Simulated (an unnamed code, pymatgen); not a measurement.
# Indexing a powder pattern

Radiation: neutrons of λ = 1.494 Å. One phase. Its formula is SrVS3.

The pattern is calculated, not measured: kinematic powder neutron diffraction, constant wavelength, bound coherent scattering lengths of natural elements, Lorentz factor 1/(sin² θ cos θ), nuclear scattering alone (pymatgen; isotropic B of 1.22 Å² (Sr), 1.36 Å² (V) and 1.67 Å² (S)). Listed are lines of intensity 1 or more between 10° and 80°.

2θ in degrees (relative intensity): 18.367 (19), 26.089 (13), 32.095 (100), 37.229 (50), 41.817 (15), 46.026 (8.7), 53.669 (46), 57.214 (10), 60.623 (5.1), 63.921 (71), 67.129 (19), 70.262 (5.5), 73.335 (7.2), 79.345 (10)

Q: What are the crystal system, the lattice parameters and the possible space groups?

Take 1/d² = (2 sin θ/λ)² for each line. The values are whole multiples N of one number, 0.045648 Å⁻², so the metric is cubic with N = h² + k² + l².

| 2θ (°) | 1/d² (Å⁻²) | N | hkl | a = d√N (Å) |
| --- | --- | --- | --- | --- |
| 18.367 | 0.04565 | 1 | 100 | 4.6805 |
| 26.089 | 0.09130 | 2 | 110 | 4.6805 |
| 32.095 | 0.13694 | 3 | 111 | 4.6805 |
| 37.229 | 0.18259 | 4 | 200 | 4.6805 |
| 41.817 | 0.22824 | 5 | 210 | 4.6804 |
| 46.026 | 0.27389 | 6 | 211 | 4.6804 |
| 53.669 | 0.36518 | 8 | 220 | 4.6805 |
| 57.214 | 0.41083 | 9 | 221, 300 | 4.6805 |
| 60.623 | 0.45649 | 10 | 310 | 4.6804 |
| 63.921 | 0.50213 | 11 | 311 | 4.6804 |
| 67.129 | 0.54779 | 12 | 222 | 4.6804 |
| 70.262 | 0.59343 | 13 | 320 | 4.6804 |
| 73.335 | 0.63908 | 14 | 321 | 4.6804 |
| 79.345 | 0.73037 | 16 | 400 | 4.6805 |

Cell: a = 4.6804 Å; volume 102.5 Å³.

In the true structure no condition holds for general hkl: the lattice is primitive. The space group sets no further condition on zones or rows. Absences alone leave P23, Pm-3, P432, P-43m and Pm-3m; intensities must choose among them.

In the model, 1 formula unit of SrVS3 fills the cell, 20.5 Å³ a site, density 3.80 g/cm³.

Structure used (SrVS3, Pm-3m (no. 221)):

```
site  atom    x    y    z
  1b    Sr  1/2  1/2  1/2
  1a     V    0    0    0
  3d     S    0    0  1/2
```

A made-up structure: cell and coordinates come from a PBE relaxation of a made-up starting structure.

Measured cost of the runs behind these results (SrVS3), all on 4 threads of Arm Neoverse V2, shared host:

| program | run | level | atoms | k-mesh | cutoff | wall time |
| --- | --- | --- | --- | --- | --- | --- |
| pymatgen | neutron powder pattern | – | – | – | – | 1.3 s |
| unnamed code | cell relaxation | PBE, spin-polarised | 5 | 6×6×6 | 420 eV | 9.8 s |

[Logs are printed without paths, hosts, clocks, repeated set-up lines and the standing remarks that a program may print on its own settings, such as how far it seeks lower states.]

[A formula made up here can match a known compound.]
